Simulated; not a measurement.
# Band gap of BaTiO3 (Barioperovskite) from density functionals to GW

Wanted: a ladder of band gaps for BaTiO3 (Barioperovskite), from density functionals to G0W0.

Program: an electronic-structure code. Level of theory: density functionals, hybrids and G0W0, plane waves, PAW. Results are calculated unless marked as measured.

In doubt: the elements are of a kind flagged for part-filled d or f shells, though by formal charges that shell is empty here, so the flag may not apply.

## 1. Set-up

It takes space group Amm2 (No. 38, orthorhombic). The conventional cell has a = 3.986 Å, b = 5.674 Å, c = 5.690 Å, α = 90.00°, β = 90.00°, γ = 90.00°. Nearest to Ba lie 12 O at 2.77 to 2.92 Å. Nearest to Ti lie 6 O at 1.93 to 2.09 Å. Nearest to O lie 2 Ti at 2.00 Å and 4 Ba at 2.77 to 2.92 Å. Nearest to O lie 2 Ti at 1.93 to 2.09 Å and 4 Ba at 2.81 to 2.84 Å. Farther neighbours and most contacts between anions are not listed.

The cell and positions come from the Crystallography Open Database and are kept as given unless a step says otherwise. Spin-orbit coupling is left out unless a step names it.

The logs state that the PAW files were generated under PBE.

## 2. LDA on the 6×6×6 mesh

Levels along a band path and on the mesh show where this functional puts the band edges.

This step: DFT, LDA, plane waves, PAW; PAW set soft_1.

The input, input.yaml:

```yaml
crystal:
  lattice:
    - [3.9855, 0.0, 0.0]
    - [0.0, 2.8369, 2.84515]
    - [0.0, -2.8369, 2.84515]
  atoms:
    - { symbol: Ba, position: [0.0, 0.0, 0.0] }
    - { symbol: Ti, position: [0.5, 0.5124, 0.5124] }
    - { symbol: O, position: [0.0, 0.4874, 0.4874] }
    - { symbol: O, position: [0.5, 0.50524, 0.99184] }
    - { symbol: O, position: [0.5, 0.99184, 0.50524] }
kpoints:
  mp_grid: { grid: [6, 6, 6] }
  band_path:
    path:
      - [[0.0, 0.0, 0.0], [0.0, 0.5, 0.5], [0.0, 0.50144773, 0.49855227]]
      - [[0.0, 0.49855227, -0.49855227], [0.0, 0.0, 0.0], [0.5, 0.0, 0.0], [0.5, 0.49855227, -0.49855227]]
      - [[0.5, 0.50144773, 0.49855227], [0.5, 0.5, 0.5], [0.0, 0.5, 0.5]]
      - [[0.0, 0.0, 0.0], [0.0, 0.5, 0.0], [0.5, 0.5, 0.0], [0.5, 0.0, 0.0], [0.5, 0.5, 0.5]]
    npoints: 10
hamiltonian:
  xc: lda
  pseudopotentials: { kind: paw, paw: { folder: soft_1 }, xc_functional: pbe }
scf:
  occupations: { method: fermi_dirac, width: 0.02 }
  n_extra_bands: 5
output:
  eigenvalues: true
  write_density: true
  write_potential: true
  elf: true
  volumetric_format: npy
```

Run with:

```
dft run input.yaml --threads 4 --pin off --max-ram 138240MiB --backend cuda --events-out ev --progress --plain --runs-dir out --devices 1 --max-vram 26GiB
```

Numbers of over 12 decimals in the logs are rounded to 6 here.

Output:

```text
scf.n_extra_bands = 5 over 20 filled bands (N_el = 40.0): the run solves 25 bands
GPUs: using 1 of 1 available (devices: 1).
Engine: dft, x86_64-unknown-linux-gnu
Pseudopotentials: kind: paw
Pseudopotential: Ba, paw, valence charge 10, recommended cutoff 420 eV (normal), soft_1/Ba.paw
Pseudopotential: Ti, paw, valence charge 12, recommended cutoff 420 eV (normal), soft_1/Ti.paw
Pseudopotential: O, paw, valence charge 6, recommended cutoff 420 eV (normal), soft_1/O.paw
Functional definition: SPW92
  exchange = slater_x
  correlation = pw_c
device memory: the entry about to start is reckoned to put 1.8 GiB on a device that reports 44.8 GiB free (of which the cap on the GPU budget leaves the run 26.0 GiB)
GPU FFT provider: cuFFT
GPU libraries: cuBLAS 13.8.2, cuFFT 12.4.0, cuSOLVER 12.3.4
Crystal: 5 atoms, lattice volume = 64.337 Å³
Basis set: ecut = 420 eV, 1249 PW (Γ)
Bands: 25, of which v1, the nominal top of the filled ones, is band 20 counted from 1 (19 counted from 0)
Symmetry: 4 space group operations
Space group: Amm2 (ITA 38), of the structure as read, at distance tolerance 4.0e-5 Å
k-points: 52 of 216 (time reversal used)
Non-local potential: Ba, projectors of the file, l = 0: 3, l = 1: 2, l = 2: 2, l = 3: 2
Non-local potential: Ti, projectors of the file, l = 0: 3, l = 1: 2, l = 2: 3, l = 3: 1
Non-local potential: O, projectors of the file, l = 0: 2, l = 1: 2, l = 2: 1
PAW form: soft (Blöchl's): semilocal exchange-correlation on the pseudo side does not see the compensation charge
PAW frozen core: Ba, regenerated for the run's functional, and the local potential with it (the file was generated under x = pbe(κ = 0.804, μ = 0.219515), c = pbe(β = 0.066725))
PAW frozen core: Ti, regenerated for the run's functional, and the local potential with it (the file was generated under x = pbe(κ = 0.804, μ = 0.219515), c = pbe(β = 0.066725))
PAW frozen core: O, regenerated for the run's functional, and the local potential with it (the file was generated under x = pbe(κ = 0.804, μ = 0.219515), c = pbe(β = 0.066725))
PAW one-centre angular grid: Ba, 194 points (default); XC on 64 Gauss nodes
PAW one-centre angular grid: Ti, 590 points (default); XC on 64 Gauss nodes
PAW one-centre angular grid: O, 110 points (default); XC on 64 Gauss nodes
Initial density: superposition of atomic densities (chi_scale 0.1, normalization cell, long waves kept (reshape's long-wave potential 0.00 eV rms))
Initial wavefunctions: pseudopotential atomic-orbital guess
GPU buffer pool allocated for 19683 grid points (all kernels)
GPU transforms: local potential and band sums: pruned to the plane-wave sphere, on 27×27×27
Functional: x = slater, c = lda
SCF iter   1: F=—  HF=-9905.095976 eV  |F-HF|=—  |Δ(HF+E_count)|=         —  Δρ=5.70e-2  dr2=2.16e0  ethr=3.10e-3  ⟨swp⟩=8.8  Hψ=6813  notcnv=0
preconditioner: auto → Resta (q_TF=auto, 2.521 Å⁻¹)  ε∞=5.9  [insulator: Δε(μ)=2.146 eV  Ē_g=11.409 eV  σ=0.020 eV  W_gap=1.00  n_scr=18 (ndim 8)  ℏωp=25.4 eV  f_vac=0.000  D(μ)=0.00/eV (n_scr^D=0)  ε∞_Penn≈5.9]
SCF iter   2: F=—  HF=-9904.675393 eV  |F-HF|=—  |Δ(HF+E_count)|=   4.21e-1  Δρ=2.54e-2  dr2=6.39e-1  ethr=3.10e-3  ⟨swp⟩=2.2  Hψ=2389  notcnv=0  defer=52
SCF iter   3: F=—  HF=-9904.556821 eV  |F-HF|=—  |Δ(HF+E_count)|=   1.19e-1  Δρ=7.94e-3  dr2=6.93e-2  ethr=1.60e-3  ⟨swp⟩=2.2  Hψ=2110  notcnv=0  defer=52
SCF iter   4: F=—  HF=-9904.536542 eV  |F-HF|=—  |Δ(HF+E_count)|=   2.03e-2  Δρ=1.80e-3  dr2=1.75e-3  ethr=1.73e-4  ⟨swp⟩=2.1  Hψ=2511  notcnv=0  defer=52
SCF iter   5: F=—  HF=-9904.536518 eV  |F-HF|=—  |Δ(HF+E_count)|=   2.44e-5  Δρ=3.26e-4  dr2=6.79e-5  ethr=4.36e-6  ⟨swp⟩=2.6  Hψ=2463  notcnv=0  defer=52
SCF iter   6: F=—  HF=-9904.536710 eV  |F-HF|=—  |Δ(HF+E_count)|=   1.92e-4  Δρ=6.09e-5  dr2=2.32e-6  ethr=1.70e-7  ⟨swp⟩=2.1  Hψ=1869  notcnv=0  defer=52
SCF iter   7: F=-9904.536710 eV  HF=-9904.536710 eV  |F-HF|=3.60e-8  |Δ(HF+E_count)|=   2.57e-7  Δρ=1.16e-5  dr2=6.72e-8  ethr=2.50e-10  ⟨swp⟩=7.8  Hψ=5280  notcnv=0
SCF 1 converged in 7 iterations: F = -9904.536710 eV  dr2 = 6.72e-8
[...]
device memory: the entry about to start is reckoned to put 2.7 GiB on a device that reports 44.8 GiB free (of which the cap on the GPU budget leaves the run 26.0 GiB)
NSCF: frozen V_eff on 114 k-points, pencils in batches of 32, up to order 112
SCF converged after 7 iterations
Free energy (F): -9904.536710 eV
Harris-Foulkes:  -9904.536710 eV  (|F-HF|=3.60e-8)
Internal energy: -9904.536710 eV  (E = F + TS)
E sigma→0 (E₀):  -9904.536710 eV
Fermi energy:    10.770295 eV
--- Per-component energies (eV) ---
  E_band       = -153.116848
  E_kinetic    = 940.984610
  E_local      = -2186.953609  (includes V_loc(G=0)·N_el)
  E_nonlocal   = 320.224531
  E_hartree    = 834.116640
  E_xc         = -525.730665
  E_vxc        = -548.850929  (∫ρ·V_xc dr)
  E_paw        = -6472.822772  (= ΣΔE_a)
  E_vpaw       = -346.763383  (= ΣTr[D̂ρ^β])
  E_aug_tail   = 0.002247  (compensation charges beyond the density's cutoff)
  E_ewald      = -2815.256928
  E_core_change = 0.899235  (= ΣΔE_core)
  E_smearing   = -0.000000  (= −TS)
  E_closure    = -0.000000  (closes the sum)
  Σ components = -9904.536710   (vs F -9904.536710, Δ=0.00e0)
--- Band table (eV; the first three rows and the last of 52) ---
  k-point 0: bands = [... 16 lower, 8.7177, 9.5266, 9.6368, 9.6826, 11.6709, 11.7342, 11.8982, 13.9526, ... 1 higher]
  k-point 1: bands = [... 16 lower, 8.5599, 9.0641, 9.3879, 9.5117, 11.7922, 12.1990, 12.2725, 13.9871, ... 1 higher]
  k-point 2: bands = [... 16 lower, 8.2074, 8.3040, 9.1579, 9.2498, 11.8655, 13.0100, 13.0526, 13.9866, ... 1 higher]
  k-point 51: bands = [... 16 lower, 7.5047, 9.7928, 9.8316, 9.8414, 14.0257, 14.0672, 14.0786, 16.5051, ... 1 higher]
```

It took 7.5 s on 1 × NVIDIA H100 80GB HBM3 (shared by 3 runs) with 4 threads of AMD EPYC 7R13 (Zen 3), shared host; peak memory 0.93 GiB.

This step gave:

| Quantity | Value |
| --- | --- |
| filled bands | 20 |
| gap | 1.830 eV |
| valence top at | A_0 |
| conduction bottom at | Γ |
| least direct gap | 1.988 eV |

Over mesh and path the gap is 1.830 eV, from k = (0.500, 0.499, -0.499) to k = Γ. The least direct gap found is 1.988 eV, at k = Γ.

## 3. LDA+SOC on the 6×6×6 mesh

This run has two-component orbitals with spin-orbit coupling.

This step: DFT, LDA with spin-orbit coupling, plane waves, PAW; PAW set soft_1.

input.yaml, the sections that differ from step 2:

```yaml
kpoints:
  mp_grid: { grid: [6, 6, 6] }
  band_path:
    path:
      - [0.0, 0.0, 0.0]
      - [0.0, 0.5, 0.5]
      - [0.5, 0.0, 0.0]
      - [0.5, 0.49855227, -0.49855227]
      - [0.5, 0.50144773, 0.49855227]
    npoints: 1
hamiltonian:
  xc: lda
  pseudopotentials: { kind: paw_fr, paw: { folder: soft_1 }, xc_functional: pbe }
scf:
  occupations: { method: fixed }
  n_extra_bands: 10
magnetization:
  noncollinear: true
  spin_orbit: true
# crystal, output: as in step 2
```

Output:

```text
[...]
GPUs: using 1 of 1 available (devices: 1).
[...]
non-collinear run that drives no moment, with spin-orbit: no starting moment large enough to seed its density (crystal.atoms[].spin), no starting occupations that ask for one, no magnetisation constraint and no magnetic field, so the semilocal B_xc is pinned to zero
[...]
GPU FFT provider: cuFFT
GPU libraries: cuBLAS 13.8.2, cuFFT 12.4.0, cuSOLVER 12.3.4
Crystal: 5 atoms, lattice volume = 64.337 Å³
Basis set: ecut = 420 eV, 1249 PW (Γ)
Bands: 50, of which v1, the nominal top of the filled ones, is band 40 counted from 1 (39 counted from 0)
Symmetry: 4 space group operations + 4 with time reversal
[...]
k-points: 52 of 216 (time reversal used)
Projection manifold: j_resolved (fully-relativistic pseudo-atomic orbitals)
[...]
GPU buffer pool allocated for 19683 grid points (all kernels)
[...]
Absolute magnetization: 0.0000 μB (∫|m|)
  site 0: m = (+0.0000, +0.0000, +0.0000) μB, |m| = 0.0000 μB  (R = 1.14 Å)
  site 1: m = (+0.0000, +0.0000, +0.0000) μB, |m| = 0.0000 μB  (R = 0.79 Å)
  site 2: m = (+0.0000, +0.0000, +0.0000) μB, |m| = 0.0000 μB  (R = 0.82 Å)
  site 3: m = (+0.0000, +0.0000, +0.0000) μB, |m| = 0.0000 μB  (R = 0.79 Å)
  site 4: m = (+0.0000, +0.0000, +0.0000) μB, |m| = 0.0000 μB  (R = 0.79 Å)
Free energy (F): -9909.195682 eV
[...]
Internal energy: -9909.195682 eV  (E = F + TS)
E sigma→0 (E₀):  -9909.195682 eV
Fermi energy:    9.842120 eV
[...]
--- Band table (eV; the first three rows and the last of 52) ---
  k-point 0: bands = [... 36 lower, 9.6424, 9.6424, 9.7140, 9.7140, 11.6673, 11.6673, 11.7331, 11.7331, ... 6 higher]
  k-point 1: bands = [... 36 lower, 9.3775, 9.3874, 9.5175, 9.5329, 11.7889, 11.7911, 12.1925, 12.1991, ... 6 higher]
  k-point 2: bands = [... 36 lower, 9.1498, 9.1509, 9.2533, 9.2563, 11.8632, 11.8639, 13.0027, 13.0074, ... 6 higher]
  k-point 51: bands = [... 36 lower, 9.8279, 9.8279, 9.8421, 9.8421, 14.0235, 14.0235, 14.0648, 14.0648, ... 6 higher]
[key lines of the parts left out:]
SCF converged after 9 iterations
Magnetization: |M| = 0.0000 μB,  M = (+0.0000, +0.0000, +0.0000) μB
```

The job ended after 19 s (1 × NVIDIA H100 80GB HBM3 (shared by 3 runs) with 4 threads; peak memory 1.1 GiB).

Numbers from this step:

```
gap                  : 1.825 eV
valence top at       : A_0
conduction bottom at : Γ
least direct gap     : 1.953 eV
```

Over mesh and listed points the gap is 1.825 eV, from k = (0.500, 0.499, -0.499) to k = Γ. The least direct gap found is 1.953 eV, at k = Γ. LDA+SOC against LDA: 1.825 − 1.830 = −0.005 eV, with the same mesh, set of files (read in its fully relativistic form for the spin-orbit run) and cutoff, and both edges at the same k points. The spin-orbit run sees mesh and listed points alone, so its gap is an upper bound: the coupling can move an edge off these points, the more so as this crystal has no centre of inversion, and the change over the zone, its sign included where it is small, is not known.

## 4. HSE06 on the 4×4×4 mesh

HSE06 mixes in a quarter of exact exchange at short range.

This step: DFT, HSE06, plane waves, PAW; PAW set soft_1.

Changes to input.yaml since step 3:

```diff
@@ -12,3 +12,3 @@
 kpoints:
-  mp_grid: { grid: [6, 6, 6] }
+  mp_grid: { grid: [4, 4, 4] }
   band_path:
@@ -22,15 +22,8 @@
 hamiltonian:
-  xc: lda
-  pseudopotentials: { kind: paw_fr, paw: { folder: soft_1 }, xc_functional: pbe }
+  xc: hse06
+  pseudopotentials: { kind: paw, paw: { folder: soft_1 } }
 scf:
   occupations: { method: fixed }
-  n_extra_bands: 10
-magnetization:
-  noncollinear: true
-  spin_orbit: true
+  n_extra_bands: 5
 output:
   eigenvalues: true
-  write_density: true
-  write_potential: true
-  elf: true
-  volumetric_format: npy
```

Output:

```text
[...]
GPUs: using 1 of 1 available (devices: 1).
[...]
davidson cushion auto → on  (no smearing: the cushion is to keep the highest requested band from converging to the state above it; pin scf.eigensolver.cushion to override)
[...]
GPU FFT provider: cuFFT
GPU libraries: cuBLAS 13.8.2, cuFFT 12.4.0, cuSOLVER 12.3.4
Crystal: 5 atoms, lattice volume = 64.337 Å³
Basis set: ecut = 420 eV, 1249 PW (Γ)
[...]
Fermi energy:    9.203120 eV
[...]
--- Band table (eV; the first three rows and the last of 21) ---
  k-point 0: bands = [... 16 lower, 8.0128, 8.9197, 9.0013, 9.0463, 12.5161, 12.5759, 12.7237, 14.6429, ... 1 higher]
  k-point 1: bands = [... 16 lower, 7.7071, 7.9252, 8.6264, 8.7160, 12.6776, 13.5000, 13.5570, 14.6806, ... 1 higher]
  k-point 2: bands = [... 16 lower, 7.2820, 7.4773, 8.3769, 8.4437, 12.7518, 14.3583, 14.3881, 14.6774, ... 1 higher]
  k-point 20: bands = [... 16 lower, 6.7426, 9.1507, 9.1901, 9.2031, 15.0931, 15.1458, 15.1610, 17.5077, ... 1 higher]
[key lines of the parts left out:]
Free energy (F): -10163.600678 eV
```

It took 23 s on 1 × NVIDIA H100 80GB HBM3 (shared by 3 runs) with 4 threads; peak memory 1.2 GiB.

Numbers from this step:

```yaml
gap: 3.313 eV
valence_top_at: A_0
conduction_bottom_at: Γ
least_direct_gap: 3.470 eV
exact_exchange_fraction: 0.25
```

Over mesh and listed points the gap is 3.313 eV, from k = (0.500, 0.499, -0.499) to k = Γ. The least direct gap found is 3.470 eV, at k = Γ. HSE06 against LDA: 3.313 − 1.830 = +1.483 eV. The runs also differ in mesh (6×6×6 and 4×4×4), so how much of this comes from the functional alone is not known.

## 5. HSE06+SOC on the 4×4×4 mesh

This step: DFT, HSE06 with spin-orbit coupling, plane waves, PAW; PAW set soft_1.

Changes to input.yaml since step 4:

```diff
@@ -23,6 +23,9 @@
   xc: hse06
-  pseudopotentials: { kind: paw, paw: { folder: soft_1 } }
+  pseudopotentials: { kind: paw_fr, paw: { folder: soft_1 } }
 scf:
   occupations: { method: fixed }
-  n_extra_bands: 5
+  n_extra_bands: 10
+magnetization:
+  noncollinear: true
+  spin_orbit: true
 output:
```

Output:

```text
[...]
GPUs: using 1 of 1 available (devices: 1).
[...]
GPU FFT provider: cuFFT
GPU libraries: cuBLAS 13.8.2, cuFFT 12.4.0, cuSOLVER 12.3.4
Crystal: 5 atoms, lattice volume = 64.337 Å³
Basis set: ecut = 420 eV, 1249 PW (Γ)
Bands: 50, of which v1, the nominal top of the filled ones, is band 40 counted from 1 (39 counted from 0)
Symmetry: 4 space group operations + 4 with time reversal
[...]
--- Band table (eV; the first three rows and the last of 21) ---
  k-point 0: bands = [... 36 lower, 9.0194, 9.0194, 9.0843, 9.0843, 12.5118, 12.5118, 12.5748, 12.5748, ... 6 higher]
  k-point 1: bands = [... 36 lower, 8.6113, 8.6167, 8.7271, 8.7345, 12.6749, 12.6758, 13.4919, 13.4992, ... 6 higher]
  k-point 2: bands = [... 36 lower, 8.3695, 8.3695, 8.4472, 8.4472, 12.7496, 12.7496, 14.3509, 14.3509, ... 6 higher]
  k-point 20: bands = [... 36 lower, 9.1870, 9.1870, 9.2045, 9.2045, 15.0902, 15.0902, 15.1425, 15.1425, ... 6 higher]
[key lines of the parts left out:]
Magnetization: |M| = 0.0000 μB,  M = (+0.0000, +0.0000, +0.0000) μB
Free energy (F): -10161.861846 eV
Fermi energy:    9.204508 eV
```

The job ended after 52 s (1 × NVIDIA H100 80GB HBM3 (shared by 3 runs) with 4 threads; peak memory 1.9 GiB).

Numbers from this step:

| Quantity | Value |
| --- | --- |
| gap | 3.307 eV |
| valence top at | A_0 |
| conduction bottom at | Γ |
| least direct gap | 3.428 eV |
| exact-exchange fraction | 0.25 |

Over mesh and listed points the gap is 3.307 eV, from k = (0.500, 0.499, -0.499) to k = Γ. The least direct gap found is 3.428 eV, at k = Γ. HSE06+SOC against HSE06: 3.307 − 3.313 = −0.006 eV, with the same mesh, set of files (read in its fully relativistic form for the spin-orbit run) and cutoff, and both edges at the same k points. The spin-orbit run sees mesh and listed points alone, so its gap is an upper bound: the coupling can move an edge off these points, the more so as this crystal has no centre of inversion, and the change over the zone, its sign included where it is small, is not known.

## 6. G0W0@LDA, 6×6×6 mesh, 648 empty bands, screening to 270 eV, hard PAW files

G0W0 replaces the xc potential by a self-energy built once from the orbitals of the start. Levels are corrected in the window of bands that the input names, at points of the mesh.

This step: G0W0 on LDA, plane waves, PAW.

The input, input.yaml:

```yaml
crystal:
  lattice:
    - [3.9855, 0.0, 0.0]
    - [0.0, 2.8369, 2.84515]
    - [0.0, -2.8369, 2.84515]
  atoms:
    - { symbol: Ba, position: [0.0, 0.0, 0.0] }
    - { symbol: Ti, position: [0.5, 0.5124, 0.5124] }
    - { symbol: O, position: [0.0, 0.4874, 0.4874] }
    - { symbol: O, position: [0.5, 0.50524, 0.99184] }
    - { symbol: O, position: [0.5, 0.99184, 0.50524] }
kpoints:
  mp_grid: { grid: [6, 6, 6] }
hamiltonian:
  xc: lda
  pseudopotentials: { kind: paw, source: dft }
scf:
  occupations: { method: fixed }
gw:
  n_empty_bands: 648
  ecut_chi: 270.0
  qp_bands: [v2, c2]
  qp_kpoints: band_edges
  screening: { model: contour_deformation }
```

Output:

```text
GPUs: using 1 of 1 available (devices: 1).
[...]
GPU FFT provider: cuFFT
GPU libraries: cuBLAS 13.8.2, cuFFT 12.4.0, cuSOLVER 12.3.4
Crystal: 5 atoms, lattice volume = 64.337 Å³
Basis set: ecut = 930 eV, 4123 PW (Γ)
Bands: 25, of which v1, the nominal top of the filled ones, is band 20 counted from 1 (19 counted from 0)
Symmetry: 4 space group operations
[...]
k-points: 52 of 216 (time reversal used)
[...]
1    22     12.2498   -13.5469    -6.6501   -21.2734  0.7192    13.3522    13.3262  root
[...]
51    19      9.8883   -25.7471     4.3011   -20.8967  0.7068     9.3322     9.3390  root
    51    20      9.8983   -25.7410     4.2924   -20.9020  0.7066     9.3450     9.3517  root
    51    21     14.0839   -14.6489    -8.1399   -23.8250  0.6623    15.1659    15.1201  root
    51    22     14.1260   -14.6780    -8.2163   -23.9302  0.6598    15.2095    15.1619  root
[key lines of the parts left out:]
SCF converged after 11 iterations
Free energy (F): -9890.327861 eV
Fermi energy:    9.898255 eV
```

Wall time 8.3 min (1 × NVIDIA H100 80GB HBM3 (shared by 3 runs) with 4 threads); peak memory 7.4 GiB.

This step gave:

- bands summed: 668
- RPA ε∞ on this mesh (eigenvalues): 6.188, 6.299, 6.418
- plane waves in the screening matrix: 623
- G0W0 gap over the corrected points: 3.498 eV
- k of the valence top: -0.5, -0.5, -0.5
- k of the conduction bottom: 0, 0, 0
- starting gap on the mesh: 1.822 eV
- Z at the valence top: 0.7066
- Z at the conduction bottom: 0.7312
- least direct G0W0 gap over the corrected points: 3.676 eV

Over 36 of 52 irreducible mesh points the G0W0 gap is 3.498 eV, from k = (-0.500, -0.500, -0.500) to k = Γ. The LDA gap of this run on the mesh is 1.822 eV. The two states that bound the G0W0 gap lie that far apart at the start, so the correction of the gap is 3.498 − 1.822 = +1.676 eV.

(Continued in part 2 of 2.)

[Paths, hosts, dates, memory and timing lines, banners, echoed tables and standing remarks are left out of the program output.]

[Logs are printed without paths, hosts, clocks, repeated set-up lines and the standing remarks that a program may print on its own settings, such as how far it seeks lower states.]

[Runs of the session that timed out or met a known fault of the program may be left out.]

[Cells called generated may have been cut or substituted from an entry of the Crystallography Open Database or the Materials Project.]

[Hosts, paths, dates, database ids (printed as entryN), source tags and the programs' standing remarks are cut or masked in the printed files.]

[Where an RPA ε∞ is given, it is that of the G0W0 mesh and is not shown converged in it. Names of k-points follow the symmetry that the program found, which can be lower than the space group named. Band edges on a path are those of the sampled points; other points can move an edge, and change direct to indirect where valleys lie close.]

[Hybrid gaps are those of their k-mesh and are not shown converged in it.]
